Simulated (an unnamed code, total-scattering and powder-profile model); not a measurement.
# Reading a pair distribution function

The sample is crystalline CdCu2Si2. G(r) = 4πr[ρ(r) − ρ₀] is calculated in real space: each pair gives a Gaussian of variance (Ui + Uj)(1 − δ₂/r² + Qbroad²r²) and weight bi bj/⟨b⟩², damped by exp(−(Qdamp r)²/2) and cut at Qmax. Settings: X-ray weights (bi = Z), Uiso Cd 0.0034, Cu 0.0041, Si 0.0042 Å², Qmax 24 Å⁻¹, Qdamp 0.045 Å⁻¹, Qbroad 0.017 Å⁻¹, δ₂ 2.5 Å², r up to 20.0 Å.

r in Å, G in Å⁻²: 0.90 -0.8, 1.00 -0.7, 1.10 -1.0, 1.20 -1.0, 1.30 -1.0, 1.40 -1.3, 1.50 -1.1, 1.60 -1.3, 1.70 -1.5, 1.80 -1.3, 1.90 -1.7, 2.00 -1.6, 2.10 -1.6, 2.20 -1.8, 2.30 1.1, 2.40 2.1, 2.50 -1.1, 2.60 -1.6, 2.70 0.5, 2.80 0.9, 2.90 1.2, 3.00 2.7, 3.10 5.6, 3.20 6.4, 3.30 1.3, 3.40 -3.2, 3.50 -2.6, 3.60 -2.8, 3.70 -3.0, 3.80 1.5, 3.90 4.0, 4.00 0.4, 4.10 -1.7, 4.20 -1.5, 4.30 -3.0, 4.40 -2.7, 4.50 -0.4, 4.60 -0.3, 4.70 -2.5, 4.80 -4.0, 4.90 0.4, 5.00 7.1, 5.10 4.9, 5.20 -2.7, 5.30 -4.2, 5.40 -0.5, 5.50 1.8, 5.60 3.1, 5.70 5.2, 5.80 3.1, 5.90 -2.2, 6.00 -2.8, 6.10 -0.4, 6.20 2.2, 6.30 5.4, 6.40 2.5, 6.50 -3.2, 6.60 -3.3, 6.70 -1.9, 6.80 -2.2, 6.90 -3.7, 7.00 -4.5, 7.10 -3.3, 7.20 -3.1, 7.30 -1.6, 7.40 3.1, 7.50 2.4, 7.60 -2.0, 7.70 -0.6, 7.80 5.1, 7.90 8.2, 8.00 5.1, 8.10 -0.8, 8.20 -2.5, 8.30 1.0, 8.40 1.9, 8.50 -1.7, 8.60 0.8, 8.70 7.0, 8.80 3.4, 8.90 -3.6, 9.00 -5.5, 9.10 -6.1, 9.20 -5.3, 9.30 -3.9, 9.40 -2.8, 9.50 0.3, 9.60 2.0, 9.70 0.3, 9.80 -1.4, 9.90 1.3, 10.00 6.9, 10.10 5.0, 10.20 -0.5, 10.30 0.4, 10.40 0.4, 10.50 -3.3, 10.60 -3.2, 10.70 0.9, 10.80 3.2, 10.90 1.0, 11.00 2.0, 11.10 5.2, 11.20 0.5, 11.30 -4.1, 11.40 -2.0, 11.50 -1.4, 11.60 -1.4, 11.70 -1.1, 11.80 -2.9

Q: Which pairs make the first peaks, at what distances and how many?

| maximum (Å) | G (Å⁻²) | heaviest pairs near it |
| --- | --- | --- |
| 2.37 | 2.4 | Cu–Si 2.376 Å, 4 per Cu on average |
| 3.17 | 6.8 | Cd–Cu 3.183 Å, 8 per Cd on average |
| 3.88 | 4.1 | Cd–Cd 3.893 Å, 4 per Cd on average; Cu–Cu 3.893 Å, 4 per Cu on average; Cd–Si 3.881 Å, 2 per Cd on average |

Weights bi bj/⟨b⟩² an atom pair: Cd–Cd 3.21, Cd–Cu 1.94, Cd–Si 0.94, Cu–Cu 1.17, Cu–Si 0.57, Si–Si 0.27.

Further pairs under 3.3 Å, not among the heaviest above: Si–Si 2.310 Å, 1 per Si; Cu–Cu 2.753 Å, 4 per Cu; Cd–Si 2.985 Å, 8 per Cd.

Below the shortest distance G follows −4πρ₀r with ρ₀ = 0.0655 Å⁻³, a slope of -0.823 Å⁻³. The cut at Qmax adds ripples of period 2π/Qmax = 0.26 Å.

The structure:

Space group I4/mmm (no. 139), a = 3.8928 Å, c = 10.0723 Å.

| site | atom | x | y | z |
| --- | --- | --- | --- | --- |
| 2a | Cd | 0 | 0 | 0 |
| 4d | Cu | 1/2 | 0 | 1/4 |
| 4e | Si | 1/2 | 1/2 | 0.1147 |

A made-up structure: cell and coordinates come from a PBEsol relaxation of a made-up starting structure.

Cost of the run (unnamed code, cell relaxation, PBEsol, spin-polarised, CdCu2Si2, 5 atoms, k-mesh 9×9×9, cutoff 420 eV): 58 s of wall time on 4 threads of Arm Neoverse V1, shared host.

[A formula made up here can match a known compound.]
